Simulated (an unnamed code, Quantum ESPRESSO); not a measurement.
# Charging 1T-TiSSe, 1 layer, part 2 of 5

Wanted: the capacitance of 1T-TiSSe, 1 layer by the effective screening medium.

Quantum ESPRESSO 7.5; plane-wave DFT, PBE, GBRV ultrasoft pseudopotentials; geometry by the unnamed code with PAW datasets.

So far: Starting point; Relaxation with the unnamed code.

### Step 3. SCF with pw.x: charge -0.0314 e

ESM with bc3 puts vacuum below and a metal electrode at the cell's upper end, z = c/2, which holds the counter charge and sets the zero of potential. tot_charge counts missing electrons, so a negative value adds electrons. The energies and forces that the log prints for charged cells are not used here.

Level of this step: plane-wave DFT, PBE, GBRV ultrasoft pseudopotentials (Quantum ESPRESSO 7.5).

q0.in reads:

```
&control
  prefix = 'q0'
  outdir = './out'
  pseudo_dir = './pseudo'
  calculation = 'scf'
  tprnfor = .true.
/
&system
  ibrav = 0
  nat = 3
  ntyp = 3
  ecutwfc = 40
  ecutrho = 200
  occupations = 'smearing'
  smearing = 'fd'
  degauss = 0.004
  assume_isolated = 'esm'
  esm_bc = 'bc3'
  tot_charge = -0.0314
/
&electrons
  conv_thr = 1e-08
  mixing_beta = 0.4
  electron_maxstep = 120
  mixing_mode = 'local-TF'
/
ATOMIC_SPECIES
  Se  78.9710  se_pbe_v1.uspp.F.UPF
  Ti  47.8670  ti_pbe_v1.4.uspp.F.UPF
  S   32.0600  s_pbe_v1.4.uspp.F.UPF
CELL_PARAMETERS angstrom
  3.47712380629144 0.00000000000000 0.00000000000000
  -1.73856190314572 3.01127754835202 -0.00000000000000
  0.00000000000000 0.00000000000000 19.25481145020000
ATOMIC_POSITIONS crystal
  Se  0.666666666667 0.333333333333 -0.024958118639
  Ti  0.000000000000 0.000000000000 0.059412200463
  S   0.333333333333 0.666666666667 0.128828260664
K_POINTS automatic
  30 30 1 0 0 0
```

Started as:

```bash
$ OMP_NUM_THREADS=1 mpirun -n 4 pw.x -nk 4 -in q0.in > q0.out
```

What it wrote:

```text
Program PWSCF v.7.5 starts
[citation notice left out]

     Parallel version (MPI & OpenMP), running on       4 processor cores
     Number of MPI processes:                 4
     Threads/MPI process:                     1

     MPI processes distributed on     1 nodes
[...]
Current dimensions of program PWSCF are:
     Max number of different atomic species (ntypx) = 10
     Max number of k-points (npk) =  40000
     Max angular momentum in pseudopotentials (lmaxx) =  4
     Message from routine setup:
     using ibrav=0 with symmetry is DISCOURAGED, use correct ibrav instead

     K-points division:     npool     =       4
     Subspace diagonalization in iterative solution of the eigenvalue problem:
     a serial algorithm will be used

     G-vector sticks info
     --------------------
     sticks:   dense  smooth     PW     G-vecs:    dense   smooth      PW
     Sum         595     475    151                64969    46473    7791

     Using Slab Decomposition

     bravais-lattice index     =            0
     lattice parameter (alat)  =       6.5708  a.u.
     unit-cell volume          =    1360.5259 (a.u.)^3
     number of atoms/cell      =            3
     number of atomic types    =            3
     number of electrons       =        24.03
     number of Kohn-Sham states=           16
     kinetic-energy cutoff     =      40.0000  Ry
     charge density cutoff     =     200.0000  Ry
     scf convergence threshold =      1.0E-08
     mixing beta               =       0.4000
     number of iterations used =            8  local-TF  mixing
     Exchange-correlation=  SLA  PW   PBX  PBC
                           (   1   4   3   4   0   0   0)

     Effective Screening Medium Method
     =================================
     Boundary Conditions: Vacuum-Slab-Metal
     total charge in unit cell        =  -0.0314
     grid points for fit at edges     =        4

     celldm(1)=   6.570812  celldm(2)=   0.000000  celldm(3)=   0.000000
     celldm(4)=   0.000000  celldm(5)=   0.000000  celldm(6)=   0.000000

     crystal axes: (cart. coord. in units of alat)
               a(1) = (   1.000000   0.000000   0.000000 )
               a(2) = (  -0.500000   0.866025  -0.000000 )
               a(3) = (   0.000000   0.000000   5.537569 )

     reciprocal axes: (cart. coord. in units 2 pi/alat)
               b(1) = (  1.000000  0.577350 -0.000000 )
               b(2) = (  0.000000  1.154701  0.000000 )
               b(3) = ( -0.000000  0.000000  0.180585 )

     PseudoPot. # 1 for Se read from file:
     ./pseudo/se_pbe_v1.uspp.F.UPF
     Pseudo is Ultrasoft + core correction, Zval =  6.0
     Generated by new atomic code, or converted to UPF format
     Using radial grid of  877 points,  6 beta functions with:
                l(1) =   0
                l(2) =   0
                l(3) =   1
                l(4) =   1
                l(5) =   2
                l(6) =   2
     Q(r) pseudized with  8 coefficients,  rinner =    1.300   1.300   1.300
                                                       1.300   1.300

     PseudoPot. # 2 for Ti read from file:
     ./pseudo/ti_pbe_v1.4.uspp.F.UPF
     Pseudo is Ultrasoft + core correction, Zval = 12.0
     Generated by new atomic code, or converted to UPF format
     Using radial grid of  851 points,  6 beta functions with:
                l(1) =   0
                l(2) =   0
                l(3) =   1
                l(4) =   1
                l(5) =   2
                l(6) =   2
     Q(r) pseudized with  6 coefficients,  rinner =    1.000   1.000   1.000
                                                       1.000   1.000

     PseudoPot. # 3 for S  read from file:
     ./pseudo/s_pbe_v1.4.uspp.F.UPF
     Pseudo is Ultrasoft + core correction, Zval =  6.0
     Generated by new atomic code, or converted to UPF format
     Using radial grid of  907 points,  6 beta functions with:
                l(1) =   0
                l(2) =   0
                l(3) =   1
                l(4) =   1
                l(5) =   2
                l(6) =   2
     Q(r) pseudized with  8 coefficients,  rinner =    1.300   1.300   1.300
                                                       1.300   1.300

     atomic species   valence    mass     pseudopotential
     Se                6.00    78.97100     Se( 1.00)
     Ti               12.00    47.86700     Ti( 1.00)
     S                 6.00    32.06000     S ( 1.00)

      6 Sym. Ops. (no inversion) found

   Cartesian axes

     site n.     atom                  positions (alat units)
         1        Se     tau(   1) = (   0.5000000   0.2886751  -0.1382073  )
         2        Ti     tau(   2) = (   0.0000000   0.0000000   0.3289991  )
         3        S      tau(   3) = (  -0.0000000   0.5773503   0.7133953  )

     number of k points=    91  Fermi-Dirac smearing, width (Ry)=  0.0040
                       cart. coord. in units 2pi/alat
        k(    1) = (   0.0000000   0.0000000   0.0000000), wk =   0.0022222
        k(    2) = (   0.0000000   0.0384900   0.0000000), wk =   0.0133333
        k(    3) = (   0.0000000   0.0769800   0.0000000), wk =   0.0133333
        k(    4) = (   0.0000000   0.1154701   0.0000000), wk =   0.0133333
        k(    5) = (   0.0000000   0.1539601   0.0000000), wk =   0.0133333
        k(    6) = (   0.0000000   0.1924501   0.0000000), wk =   0.0133333
        k(    7) = (   0.0000000   0.2309401   0.0000000), wk =   0.0133333
        k(    8) = (   0.0000000   0.2694301   0.0000000), wk =   0.0133333
        k(    9) = (   0.0000000   0.3079201   0.0000000), wk =   0.0133333
        k(   10) = (   0.0000000   0.3464102   0.0000000), wk =   0.0133333
[...]
k(   91) = (   0.3333333   0.5773503   0.0000000), wk =   0.0044444

     Dense  grid:    64969 G-vectors     FFT dimensions: (  30,  30, 180)

     Smooth grid:    46473 G-vectors     FFT dimensions: (  27,  27, 150)

     Initial potential from superposition of free atoms

     starting charge      22.9998, renormalised to      24.0314

     negative rho (up, down):  4.286E-03 0.000E+00
     Starting wfcs are   18 randomized atomic wfcs

     Self-consistent Calculation

     iteration #  1     ecut=    40.00 Ry     beta= 0.40
     Davidson diagonalization with overlap
     ethr =  1.00E-02,  avg # of iterations =  2.0

[...]
estimated scf accuracy    <       0.01547021 Ry

     iteration #  5     ecut=    40.00 Ry     beta= 0.40
[...]
negative rho (up, down):  1.661E-03 0.000E+00

[...]
total energy              =    -187.22665037 Ry
     estimated scf accuracy    <       0.00932601 Ry

     iteration #  6     ecut=    40.00 Ry     beta= 0.40
[...]
negative rho (up, down):  1.614E-03 0.000E+00

[...]
total energy              =    -187.22672826 Ry
     estimated scf accuracy    <       0.00483322 Ry

     iteration #  7     ecut=    40.00 Ry     beta= 0.40
[...]
negative rho (up, down):  1.573E-03 0.000E+00

[...]
total energy              =    -187.22784326 Ry
     estimated scf accuracy    <       0.00331726 Ry

     iteration #  8     ecut=    40.00 Ry     beta= 0.40
[...]
negative rho (up, down):  1.638E-03 0.000E+00

[...]
total energy              =    -187.22756347 Ry
     estimated scf accuracy    <       0.00153013 Ry

     iteration #  9     ecut=    40.00 Ry     beta= 0.40
[...]
negative rho (up, down):  1.628E-03 0.000E+00

[...]
total energy              =    -187.22815285 Ry
     estimated scf accuracy    <       0.00092431 Ry

     iteration # 10     ecut=    40.00 Ry     beta= 0.40
[...]
negative rho (up, down):  3.318E-03 0.000E+00

[...]
total energy              =    -187.22861842 Ry
     estimated scf accuracy    <       0.00069236 Ry

     iteration # 11     ecut=    40.00 Ry     beta= 0.40
[...]
negative rho (up, down):  4.658E-03 0.000E+00

[...]
total energy              =    -187.22879846 Ry
     estimated scf accuracy    <       0.00026198 Ry

     iteration # 12     ecut=    40.00 Ry     beta= 0.40
[...]
c_bands:  1 eigenvalues not converged
[...]
negative rho (up, down):  2.863E-03 0.000E+00

[...]
total energy              =    -187.22914003 Ry
     estimated scf accuracy    <       0.00024021 Ry

     iteration # 13     ecut=    40.00 Ry     beta= 0.40
[...]
c_bands:  1 eigenvalues not converged
[...]
negative rho (up, down):  3.794E-03 0.000E+00

[...]
total energy              =    -187.22937415 Ry
     estimated scf accuracy    <       0.00009520 Ry

     iteration # 14     ecut=    40.00 Ry     beta= 0.40
[...]
negative rho (up, down):  3.377E-03 0.000E+00

[...]
total energy              =    -187.22915645 Ry
     estimated scf accuracy    <       0.00004012 Ry

[...]
iteration # 18     ecut=    40.00 Ry     beta= 0.40
[...]
negative rho (up, down):  3.827E-03 0.000E+00

[...]
total energy              =    -187.22867508 Ry
     estimated scf accuracy    <       0.00000213 Ry

     iteration # 19     ecut=    40.00 Ry     beta= 0.40
[...]
negative rho (up, down):  3.896E-03 0.000E+00

[...]
total energy              =    -187.22873849 Ry
     estimated scf accuracy    <       0.00000075 Ry

     iteration # 20     ecut=    40.00 Ry     beta= 0.40
[...]
negative rho (up, down):  3.890E-03 0.000E+00

[...]
total energy              =    -187.22876961 Ry
     estimated scf accuracy    <       0.00000015 Ry

     iteration # 21     ecut=    40.00 Ry     beta= 0.40
[...]
c_bands:  2 eigenvalues not converged
[...]
negative rho (up, down):  3.886E-03 0.000E+00

[...]
total energy              =    -187.22876159 Ry
     estimated scf accuracy    <       0.00000010 Ry

     iteration # 22     ecut=    40.00 Ry     beta= 0.40
[...]
c_bands:  1 eigenvalues not converged
[...]
negative rho (up, down):  3.901E-03 0.000E+00

[...]
total energy              =    -187.22874134 Ry
     estimated scf accuracy    <       0.00000006 Ry

     iteration # 23     ecut=    40.00 Ry     beta= 0.40
[...]
c_bands:  1 eigenvalues not converged
[...]
negative rho (up, down):  3.908E-03 0.000E+00

[...]
total energy              =    -187.22875043 Ry
     estimated scf accuracy    <       0.00000005 Ry

     iteration # 24     ecut=    40.00 Ry     beta= 0.40
[...]
c_bands:  1 eigenvalues not converged
[...]
negative rho (up, down):  3.902E-03 0.000E+00

[...]
total energy              =    -187.22875031 Ry
     estimated scf accuracy    <       0.00000002 Ry

     iteration # 25     ecut=    40.00 Ry     beta= 0.40
[...]
c_bands:  1 eigenvalues not converged
[...]
negative rho (up, down):  3.901E-03 0.000E+00

[...]
End of self-consistent calculation

          k = 0.0000 0.0000 0.0000 (  5881 PWs)   bands (ev):

   -59.8466 -36.0653 -36.0498 -36.0498 -15.8412 -14.7857  -6.8056  -4.8900
    -4.8900  -3.7424  -1.8395  -1.8395  -1.7488  -1.7488  -1.1913   1.3479

          k = 0.0000 0.0385 0.0000 (  5891 PWs)   bands (ev):

   -59.8465 -36.0650 -36.0509 -36.0500 -15.8289 -14.7808  -6.7912  -4.9403
    -4.8867  -3.7017  -2.0732  -2.0122  -1.6307  -1.5797  -1.1453   1.2785

          k = 0.0000 0.0770 0.0000 (  5889 PWs)   bands (ev):

   -59.8462 -36.0644 -36.0543 -36.0508 -15.7923 -14.7661  -6.7482  -5.0704
    -4.8773  -3.6032  -2.4300  -2.2204  -1.5792  -1.3826  -1.0372   0.9237

          k = 0.0000 0.1155 0.0000 (  5871 PWs)   bands (ev):

   -59.8457 -36.0635 -36.0597 -36.0521 -15.7321 -14.7422  -6.6779  -5.2438
    -4.8630  -3.4939  -2.8382  -2.4218  -1.5823  -1.2013  -0.9213   0.8810

          k = 0.0000 0.1540 0.0000 (  5845 PWs)   bands (ev):

   -59.8450 -36.0676 -36.0615 -36.0538 -15.6499 -14.7099  -6.5821  -5.4345
    -4.8461  -3.4767  -3.2036  -2.6100  -1.6131  -1.0442  -0.8224   0.6741

          k = 0.0000 0.1925 0.0000 (  5829 PWs)   bands (ev):

   -59.8443 -36.0764 -36.0598 -36.0558 -15.5475 -14.6702  -6.4644  -5.6276
    -4.8293  -3.8314  -3.2494  -2.7801  -1.6628  -0.9176  -0.7468   0.5257

[...]
the Fermi energy is    -2.1185 ev

!    total energy              =    -187.22874900 Ry
     estimated scf accuracy    <          3.4E-09 Ry
     smearing contrib. (-TS)   =      -0.00066176 Ry
     internal energy E=F+TS    =    -187.22808724 Ry

     The total energy is F=E-TS. E is the sum of the following terms:
     one-electron contribution =   -5825.44639523 Ry
     hartree contribution      =    2911.99643963 Ry
     xc contribution           =     -56.18175659 Ry
     ewald contribution        =    2782.40362494 Ry

     convergence has been achieved in  25 iterations

     negative rho (up, down):  3.901E-03 0.000E+00

     Forces acting on atoms (cartesian axes, Ry/au):

     atom    1 type  1   force =     0.00000000    0.00000000    0.00066692
     atom    2 type  2   force =     0.00000000    0.00000000   -0.00375676
     atom    3 type  3   force =     0.00000000   -0.00000000    0.00332853

     Total force =     0.005063     Total SCF correction =     0.000147

[...]
=------------------------------------------------------------------------------=
   JOB DONE.
=------------------------------------------------------------------------------=
[...]
```

Hardware: 4 MPI ranks of Arm Neoverse V2, shared host.

Numbers from this step:

* Fermi energy: -2.119 eV
* vacuum line at the lower end of the cell, over the Fermi level: 5.385 eV
* slope of the potential above: -0.5424 eV/Å
* vacuum line at the upper end of the cell, over the Fermi level: 2.119 eV

Electrostatic potential energy of an electron; zero at the Fermi level. Potential energy, planar mean against z:

z (Å), potential energy, planar mean (eV) and a bar from the least value:
```
     -9.5        5.4 ##############################
     -9.0        5.4 ##############################
     -8.5        5.4 ##############################
     -8.0        5.4 ##############################
     -7.5        5.4 ##############################
     -7.0        5.4 ##############################
     -6.5        5.4 ##############################
     -6.0        5.4 ##############################
     -5.5        5.4 ##############################
     -5.0        5.4 ##############################
     -4.5        5.4 ##############################
     -4.0        5.4 ##############################
     -3.5        5.4 ##############################
     -3.0        5.4 ##############################
     -2.5        5.3 ##############################
     -2.0        4.9 #############################
     -1.5        3.1 ##########################
     -1.0       -4.6 ##############
     -0.5      -13.9 
      0.0       -7.7 ##########
      0.5       -5.3 #############
      1.0      -13.1 #
      1.5      -10.5 #####
      2.0       -7.7 ##########
      2.5      -11.0 ####
      3.0       -2.8 #################
      3.5        3.6 ###########################
      4.0        4.8 #############################
      4.5        4.8 #############################
      5.0        4.6 #############################
      5.5        4.4 ############################
      6.0        4.1 ############################
      6.5        3.8 ############################
      7.0        3.5 ###########################
      7.5        3.3 ###########################
      8.0        3.0 ##########################
      8.5        2.7 ##########################
      9.0        2.5 #########################
      9.5        2.2 #########################
```

The run needed 25 iterations to bring the estimated error under 1e-08 Ry.

Inside the slab this potential holds the local part of the pseudopotentials, which can be repulsive at the nuclei; only its value in the vacuum has a meaning of its own.

Gauss's law asks for a slope of 180.95 q/A = -0.543 eV/Å in the gap; the run gives -0.542.

(Continued in part 3 of 5.)

[Logs are printed without paths, hosts, clocks, repeated set-up lines and the standing remarks that a program may print on its own settings, such as how far it seeks lower states.]

[Hosts, paths, dates, database ids (printed as entryN), source tags and the programs' standing remarks are cut or masked in the printed files.]

[Maps of the electrostatic potential energy from the unnamed code leave out the sawtooth potential of an applied field or a dipole correction, so their vacuum need not be flat; planar profiles and work functions include it.]
